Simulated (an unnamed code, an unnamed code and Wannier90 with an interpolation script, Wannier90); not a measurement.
# Settings in Wannier-interpolated G0W0: BaHCl (P4/nmm)

Aim: vary the Wannier model and the GW settings for BaHCl (P4/nmm) and see what the interpolated bands lose.

Calculated with Wannier90 4.0.3; maximally localised Wannier functions from the overlaps of LDA states (plane waves, PAW).

## (1) Starting point

Symmetry: P4/nmm, No. 129, tetragonal system. Conventional cell: a = 4.408 Å, b = 4.408 Å, c = 7.202 Å, α = 90.00°, β = 90.00°, γ = 90.00°. Ba has 4 H at 2.69 Å and 6 Cl at 3.13 to 4.07 Å nearest. Nearest to H lie 4 Ba at 2.69 Å. Cl has 6 Ba at 3.13 to 4.07 Å and 4 H at 3.35 Å nearest. Farther neighbours and most contacts between anions are not listed.

The cell and positions come from the Crystallography Open Database and are kept as given unless a step says otherwise. Spin-orbit coupling is left out unless a step names it.

## (2) Wannier model on 8×8×4, by Wannier90

File w.win:

```
num_iter = 1200
conv_tol = 1.0e-8
conv_window = 5
dis_num_iter = 4000
dis_conv_tol = 1.0e-8
dis_mix_ratio = 0.7
write_hr = true
use_ws_distance = false
num_print_cycles = 50
! dft wannier90 interface
! projections by site (counted from 0) and shell: 0 6S, 1 6S, 4 3P, 5 3P, 2 1S, 3 1S
! states of the run's bands (counted from 1): 1-45
num_bands = 45
num_wann  = 10
dis_win_min = 1.33
dis_win_max = 15.61
dis_froz_min = 1.33
dis_froz_max = 8.34
guiding_centres = true

begin unit_cell_cart
Ang
                    4.408                      0.0                      0.0
                      0.0                    4.408                      0.0
                      0.0                      0.0                    7.202
end unit_cell_cart

begin atoms_frac
Ba                       0.0                      0.5                    0.215
Ba                       0.5                      0.0                    0.785
H                        0.0                      0.0                      0.0
H                        0.5                      0.5                      0.0
Cl                       0.0                      0.5                     0.65
Cl                       0.5                      0.0                     0.35
end atoms_frac

mp_grid = 8 8 4

[... the mesh's points ...]
```

Started as:

```bash
OMP_NUM_THREADS=1 mpirun -n 4 wannier90.x w > wannier90.x.log
```

Numbers of over 12 decimals in the logs are rounded to 6 here.

The program printed:

```text
TEM
                                    ------

                              Lattice Vectors (Ang)
                    a_1     4.408000   0.000000   0.000000
                    a_2     0.000000   4.408000   0.000000
                    a_3     0.000000   0.000000   7.202000

                   Unit Cell Volume:     139.93820  (Ang^3)

                        Reciprocal-Space Vectors (Ang^-1)
                    b_1     1.425405   0.000000   0.000000
                    b_2     0.000000   1.425405   0.000000
                    b_3     0.000000   0.000000   0.872422

 *----------------------------------------------------------------------------*
 |   Site       Fractional Coordinate          Cartesian Coordinate (Ang)     |
 +----------------------------------------------------------------------------+
 | ba   1   0.00000   0.50000   0.21500   |    0.00000   2.20400   1.54843    |
 | ba   2   0.50000   0.00000   0.78500   |    2.20400   0.00000   5.65357    |
 | h    1   0.00000   0.00000   0.00000   |    0.00000   0.00000   0.00000    |
 | h    2   0.50000   0.50000   0.00000   |    2.20400   2.20400   0.00000    |
 | cl   1   0.00000   0.50000   0.65000   |    0.00000   2.20400   4.68130    |
 | cl   2   0.50000   0.00000   0.35000   |    2.20400   0.00000   2.52070    |
 *----------------------------------------------------------------------------*
                                ------------
                                K-POINT GRID
                                ------------

             Grid size =  8 x  8 x  4      Total points =  256

 *---------------------------------- MAIN ------------------------------------*
 |  Number of Wannier Functions               :                10             |
 |  Number of Objective Wannier Functions     :                10             |
 |  Number of input Bloch states              :                45             |
 |  Output verbosity (1=low, 5=high)          :                 1             |
 |  Timing Level (1=low, 5=high)              :                 1             |
 |  Optimisation (0=memory, 3=speed)          :                 3             |
 |  Length Unit                               :               Ang             |
 |  Post-processing setup (write *.nnkp)      :                 F             |
 |  Using Gamma-only branch of algorithms     :                 F             |
 *----------------------------------------------------------------------------*
 *------------------------------- WANNIERISE ---------------------------------*
 |  Total number of iterations                :              1200             |
 |  Number of CG steps before reset           :                 5             |
 |  Trial step length for line search         :             2.000             |
 |  Convergence tolerence                     :         0.100E-07             |
[...]
WF centre and spread    3  ( -0.000013,  2.204979,  4.624343 )     1.74252247
[...]
Sum of centres and spreads ( 11.004471, 18.659494, 28.806468 )    21.80265638

    750    -0.210E-07     0.0001688312       21.8026563754      35.69  <-- CONV
        O_D=      0.0089171 O_OD=      0.2557852 O_TOT=     21.8026564 <-- SPRD
 Delta: O_D= -0.6610443E-08 O_OD= -0.1441677E-07 O_TOT= -0.2102722E-07 <-- DLTA
 ------------------------------------------------------------------------------
 Cycle:    800
[...]
Sum of centres and spreads ( 11.004471, 18.659494, 28.806468 )    21.80265551

    800    -0.209E-07     0.0001680063       21.8026555111      36.11  <-- CONV
        O_D=      0.0089170 O_OD=      0.2557845 O_TOT=     21.8026555 <-- SPRD
 Delta: O_D=  0.1652460E-07 O_OD= -0.3739633E-07 O_TOT= -0.2087172E-07 <-- DLTA
 ------------------------------------------------------------------------------
 Cycle:    850
[...]
Cycle:   1150
[...]
1150    -0.142E-07     0.0001180244       21.8026505831      39.02  <-- CONV
        O_D=      0.0089160 O_OD=      0.2557806 O_TOT=     21.8026506 <-- SPRD
 Delta: O_D=  0.1157028E-07 O_OD= -0.2572901E-07 O_TOT= -0.1415873E-07 <-- DLTA
[...]
Cycle:   1200
[...]
Sum of centres and spreads ( 11.004470, 18.659489, 28.806467 )    21.80264998

   1200    -0.104E-07     0.0001084846       21.8026499792      39.43  <-- CONV
        O_D=      0.0089158 O_OD=      0.2557801 O_TOT=     21.8026500 <-- SPRD
 Delta: O_D= -0.2802636E-08 O_OD= -0.7591111E-08 O_TOT= -0.1039375E-07 <-- DLTA
 ------------------------------------------------------------------------------
 Final State
[...]
WF centre and spread    9  (  0.000469,  0.036209, -0.007363 )     2.20113904
  WF centre and spread   10  (  2.204532,  2.240316,  0.007127 )     2.20058658
  Sum of centres and spreads ( 11.004470, 18.659489, 28.806467 )    21.80264998

         Spreads (Ang^2)       Omega I      =    21.537954020
        ================       Omega D      =     0.008915835
                               Omega OD     =     0.255780124
    Final Spread (Ang^2)       Omega Total  =    21.802649979
 ------------------------------------------------------------------------------

 Writing checkpoint file w.chk... done

 *---------------------------------------------------------------------------*
 |                               PLOTTING                                    |
 *---------------------------------------------------------------------------*

 All done: wannier90 exiting
```

The loop ended before it converged.

## (3) Wannier model on 8×8×4, by Wannier90

Localised functions give a small Hamiltonian that interpolates between mesh points at no cost.

w.win: that of step 2 with these lines changed.

```diff
@@ -11,7 +11,7 @@
 ! projections by site (counted from 0) and shell: 0 6S, 1 6S, 4 3P, 5 3P, 2 1S, 3 1S
-! states of the run's bands (counted from 1): 1-45
-num_bands = 45
+! states of the run's bands (counted from 1): 1-52
+num_bands = 52
 num_wann  = 10
 dis_win_min = 1.33
-dis_win_max = 15.61
+dis_win_max = 17.41
 dis_froz_min = 1.33
```

The program printed:

```text
[banner, memory and clock lines left out]
TEM
                                    ------

                              Lattice Vectors (Ang)
                    a_1     4.408000   0.000000   0.000000
                    a_2     0.000000   4.408000   0.000000
                    a_3     0.000000   0.000000   7.202000

                   Unit Cell Volume:     139.93820  (Ang^3)

                        Reciprocal-Space Vectors (Ang^-1)
                    b_1     1.425405   0.000000   0.000000
                    b_2     0.000000   1.425405   0.000000
                    b_3     0.000000   0.000000   0.872422

 *----------------------------------------------------------------------------*
 |   Site       Fractional Coordinate          Cartesian Coordinate (Ang)     |
 +----------------------------------------------------------------------------+
 | ba   1   0.00000   0.50000   0.21500   |    0.00000   2.20400   1.54843    |
 | ba   2   0.50000   0.00000   0.78500   |    2.20400   0.00000   5.65357    |
 | h    1   0.00000   0.00000   0.00000   |    0.00000   0.00000   0.00000    |
 | h    2   0.50000   0.50000   0.00000   |    2.20400   2.20400   0.00000    |
 | cl   1   0.00000   0.50000   0.65000   |    0.00000   2.20400   4.68130    |
 | cl   2   0.50000   0.00000   0.35000   |    2.20400   0.00000   2.52070    |
 *----------------------------------------------------------------------------*
                                ------------
                                K-POINT GRID
                                ------------

             Grid size =  8 x  8 x  4      Total points =  256

 *---------------------------------- MAIN ------------------------------------*
 |  Number of Wannier Functions               :                10             |
[...]
Sum of centres and spreads ( 19.107630, 11.018232, 28.833475 )    20.46747361

   1050    -0.922E-08     0.0001306828       20.4674736069     104.98  <-- CONV
        O_D=      0.0041918 O_OD=      0.1945912 O_TOT=     20.4674736 <-- SPRD
 Delta: O_D=  0.2520586E-08 O_OD= -0.1173900E-07 O_TOT= -0.9218414E-08 <-- DLTA

             <<<     Delta < 1.000E-08  over  5 iterations     >>>
             <<< Wannierisation convergence criteria satisfied >>>

 Final State
[...]
WF centre and spread    9  (  0.015520,  0.000032,  0.004225 )     2.21085166
  WF centre and spread   10  (  2.218769,  2.204040,  0.000375 )     2.21183665
  Sum of centres and spreads ( 19.107630, 11.018232, 28.833475 )    20.46747346

         Spreads (Ang^2)       Omega I      =    20.268690593
        ================       Omega D      =     0.004191756
                               Omega OD     =     0.194591110
    Final Spread (Ang^2)       Omega Total  =    20.467473458

 Writing checkpoint file w.chk... done

 *---------------------------------------------------------------------------*
 |                               PLOTTING                                    |
 *---------------------------------------------------------------------------*

 All done: wannier90 exiting
```

This step gave:

```
gauge-invariant spread     : 20.27 Å²
diagonal spread            : 0.004192 Å²
off-diagonal spread        : 0.1946 Å²
total spread               : 20.47 Å²
disentanglement steps      : 3310
r.m.s. interpolation error : 0.004375 eV
r.m.s. error near the gap  : 0.007141 eV
```

Near the gap the model misses directly solved bands by 7.1 meV r.m.s. and by 61 meV at most in the window tested. This tests the starting bands, not the corrections carried with them.

Frozen up to 3.49 eV; above it the model need not follow the bands. The electronic bands at the labelled points (eV, zero at the valence-band top):

```csv
point,band 15,band 16,band 17,band 18,band 19,band 20
Γ,-1.90,-1.90,-0.93,-0.31,4.30,5.60
halfway,-2.17,-1.96,-0.47,-0.24,5.95,6.58
X,-2.20,-2.20,-0.30,-0.30,7.65,7.72
halfway,-2.22,-2.22,-0.38,-0.38,8.18,8.26
M,-1.98,-1.98,-0.29,-0.29,8.77,8.84
halfway,-2.10,-1.97,-0.53,-0.23,7.06,7.35
Γ,-1.90,-1.90,-0.93,-0.31,4.30,5.60
halfway,-1.89,-1.89,-0.40,-0.29,3.23,6.31
Z,-1.88,-1.88,-0.27,0.00,2.99,6.65
halfway,-2.18,-2.16,-0.15,-0.03,4.85,7.26
R,-2.28,-2.28,-0.09,-0.09,7.64,7.70
halfway,-2.23,-2.23,-0.22,-0.22,8.17,8.24
A,-1.96,-1.96,-0.28,-0.28,8.76,8.83
halfway,-2.28,-1.96,-0.17,-0.10,6.41,7.78
Z,-1.88,-1.88,-0.27,0.00,2.99,6.65
jump to X,-2.20,-2.20,-0.30,-0.30,7.65,7.72
halfway,-2.24,-2.24,-0.20,-0.20,7.64,7.71
R,-2.28,-2.28,-0.09,-0.09,7.64,7.70
jump to M,-1.98,-1.98,-0.29,-0.29,8.77,8.84
halfway,-1.97,-1.97,-0.29,-0.29,8.76,8.84
A,-1.96,-1.96,-0.28,-0.28,8.76,8.83
```

The same for Kohn-Sham, solved directly:

```csv
point,band 15,band 16,band 17,band 18,band 19,band 20
Γ,-1.90,-1.90,-0.93,-0.31,3.61,4.19
X,-2.20,-2.20,-0.30,-0.30,4.62,4.62
M,-1.98,-1.98,-0.29,-0.29,4.04,4.04
Γ,-1.90,-1.90,-0.93,-0.31,3.61,4.19
Z,-1.88,-1.88,-0.27,0.00,2.99,3.91
R,-2.28,-2.28,-0.09,-0.09,4.70,4.70
A,-1.96,-1.96,-0.28,-0.28,5.04,5.04
Z,-1.88,-1.88,-0.27,0.00,2.99,3.91
X,-2.20,-2.20,-0.30,-0.30,4.62,4.62
R,-2.28,-2.28,-0.09,-0.09,4.70,4.70
M,-1.98,-1.98,-0.29,-0.29,4.04,4.04
A,-1.96,-1.96,-0.28,-0.28,5.04,5.04
```

The first set of electronic bands as a text plot (rows in eV, shown from -3.4 to 5.6 only):

```
    5.4 |  +                +
    5.0 |                    +        +              +
    4.7 | +
    4.3 |+                    ++
    3.9 |                            +                +
    3.5 |                       +
    3.2 |                        ++++                  ++
    2.8 |
    2.4 |
    2.0 |
    1.7 |
    1.3 |
    0.9 |
    0.6 |
    0.2 |                          **                   *
   -0.2 |********************************************************
   -0.6 |  **          *******  *
   -0.9 |**                   **
   -1.3 |
   -1.7 |
   -2.1 |********************************   ***************  ****
   -2.4 |********************************************************
   -2.8 |*****      ********************       **********    ****
   -3.2 |    *******   ***        ************* ******** ****
         Γ     X     M         Γ   Z     R     A        Z|X R|M A
```

## (4) Wannier model on 8×8×4, by the program's own minimiser

This step: maximally localised Wannier functions, LDA, plane waves, PAW.

File input.yaml:

```yaml
crystal:
  lattice:
    - [4.408, 0.0, 0.0]
    - [0.0, 4.408, 0.0]
    - [0.0, 0.0, 7.202]
  atoms:
    - { symbol: Ba, position: [0.0, 0.5, 0.215] }
    - { symbol: Ba, position: [0.5, 0.0, 0.785] }
    - { symbol: H, position: [0.0, 0.0, 0.0] }
    - { symbol: H, position: [0.5, 0.5, 0.0] }
    - { symbol: Cl, position: [0.0, 0.5, 0.65] }
    - { symbol: Cl, position: [0.5, 0.0, 0.35] }
kpoints:
  mp_grid: { grid: [4, 4, 2] }
hamiltonian:
  xc: lda
scf:
  occupations: { method: fixed }
  n_extra_bands: 74
output:
  wannier:
    kmesh: [8, 8, 4]
    projections:
      - { species: Ba, l: s, shell: 6 }
      - { species: Cl, l: p, shell: 3 }
      - { species: H, l: s, shell: 1 }
    minimise: true
    write_hr: true
    seedname: w
    conv_tol: 1.0e-06
    max_iter: 20000
    stability_check: false
    disentanglement:
      window: [1.33, 17.41]
      frozen_window: [1.33, 8.34]
      conv_tol: 1.0e-08
```

Started as:

```bash
dft run input.yaml --threads 4 --pin off --max-ram 18432MiB --backend cpu --events-out ev --progress --plain --runs-dir out
```

The program printed:

```text
scf.n_extra_bands = 74 over 18 filled bands (N_el = 36.0): the run solves 92 bands
Engine: dft, aarch64-unknown-linux-gnu
Pseudopotentials: kind: paw
Pseudopotential: Ba, paw, valence charge 10, recommended cutoff 420 eV (normal), Ba.paw
Pseudopotential: H, paw, valence charge 1, recommended cutoff 420 eV (normal), H.paw
Pseudopotential: Cl, paw, valence charge 7, recommended cutoff 420 eV (normal), Cl.paw
Functional definition: SPW92
  exchange = slater_x
  correlation = pw_c
Crystal: 6 atoms, lattice volume = 139.938 Å³
Basis set: ecut = 420 eV, 2713 PW (Γ)
Bands: 92, of which v1, the nominal top of the filled ones, is band 18 counted from 1 (17 counted from 0)
Symmetry: 16 space group operations
Space group: P4/nmm (ITA 129), of the structure as read, at distance tolerance 5.2e-5 Å
k-points: 12 of 32
Non-local potential: Ba, projectors of the file, l = 0: 3, l = 1: 2, l = 2: 2, l = 3: 2
Non-local potential: H, projectors of the file, l = 0: 2, l = 1: 1
Non-local potential: Cl, projectors of the file, l = 0: 2, l = 1: 2, l = 2: 2
PAW form: soft (Blöchl's): semilocal exchange-correlation on the pseudo side does not see the compensation charge
PAW frozen core: Ba, regenerated for the run's functional, and the local potential with it (the file was generated under x = pbe(κ = 0.804, μ = 0.219515), c = pbe(β = 0.066725))
PAW frozen core: Cl, regenerated for the run's functional, and the local potential with it (the file was generated under x = pbe(κ = 0.804, μ = 0.219515), c = pbe(β = 0.066725))
PAW one-centre angular grid: Ba, 194 points (default); XC on 64 Gauss nodes
[...]
SCF converged after 6 iterations
Free energy (F): -13688.334846 eV
Harris-Foulkes:  -13688.334846 eV  (|F-HF|=2.70e-8)
Internal energy: -13688.334846 eV  (E = F + TS)
E sigma→0 (E₀):  -13688.334846 eV
Fermi energy:    4.852962 eV
--- Per-component energies (eV) ---
  E_band       = -148.214852
  E_kinetic    = 684.379216
  E_local      = -1028.922389  (includes V_loc(G=0)·N_el)
  E_nonlocal   = 182.534653
  E_hartree    = 313.340889
  E_xc         = -563.797803
  E_vxc        = -538.332364  (∫ρ·V_xc dr)
  E_paw        = -11366.467777  (= ΣΔE_a)
  E_vpaw       = -74.556441  (= ΣTr[D̂ρ^β])
  E_aug_tail   = -0.001976  (compensation charges beyond the density's cutoff)
  E_ewald      = -1910.345673
  E_core_change = 0.946015  (= ΣΔE_core)
  E_smearing   = -0.000000  (= −TS)
  E_closure    = 0.000000  (closes the sum)
  Σ components = -13688.334846   (vs F -13688.334846, Δ=0.00e0)
--- Band table (eV; the first three rows and the last of 12) ---
  k-point 0: bands = [... 14 lower, 2.9559, 2.9559, 3.9269, 4.5442, 8.4635, 9.0429, 9.4828, 9.6358, ... 70 higher]
  k-point 1: bands = [... 14 lower, 2.9756, 2.9756, 4.5840, 4.8530, 7.8423, 8.7669, 9.9291, 9.9291, ... 70 higher]
  k-point 2: bands = [... 14 lower, 2.6788, 2.8953, 4.3852, 4.6129, 8.8965, 9.1950, 9.2879, 9.3614, ... 70 higher]
  k-point 11: bands = [... 14 lower, 2.8894, 2.8894, 4.5752, 4.5752, 9.8894, 9.8894, 10.5933, 10.5933, ... 70 higher]
Error: <dir> a combination of the trial orbitals is all but absent from the optimal subspace at ik = 1: its weight there is 2.2e-15 of the largest combination's or less, which the computation cannot tell from zero, so that the projections give no starting gauge (the trial orbitals are those of output.wannier.projections, and ik = 1 is k-point 2 of the .win and .amn files); move output.wannier.disentanglement.frozen_window, whose bands are always kept in the subspace
```

Elapsed: 61 s, on 4 threads; peak memory 1.4 GiB.

The run ended with an error after its SCF cycle had converged; no result of it is taken.

The program's message: “Error: <dir> a combination of the trial orbitals is all but absent from the optimal subspace at ik = 1: its weight there is 2.2e-15 of the largest combination's or less, which the computation cannot t …”

(Part 1 of 2 ends here.)

[Paths, hosts, dates, memory and timing lines, banners, echoed tables and standing remarks are left out of the program output.]

[Logs are printed without paths, hosts, clocks, repeated set-up lines and the standing remarks that a program may print on its own settings, such as how far it seeks lower states.]

[Runs of the session that timed out or met a known fault of the program may be left out.]

[Hosts, paths, dates, database ids (printed as entryN), source tags and the programs' standing remarks are cut or masked in the printed files.]
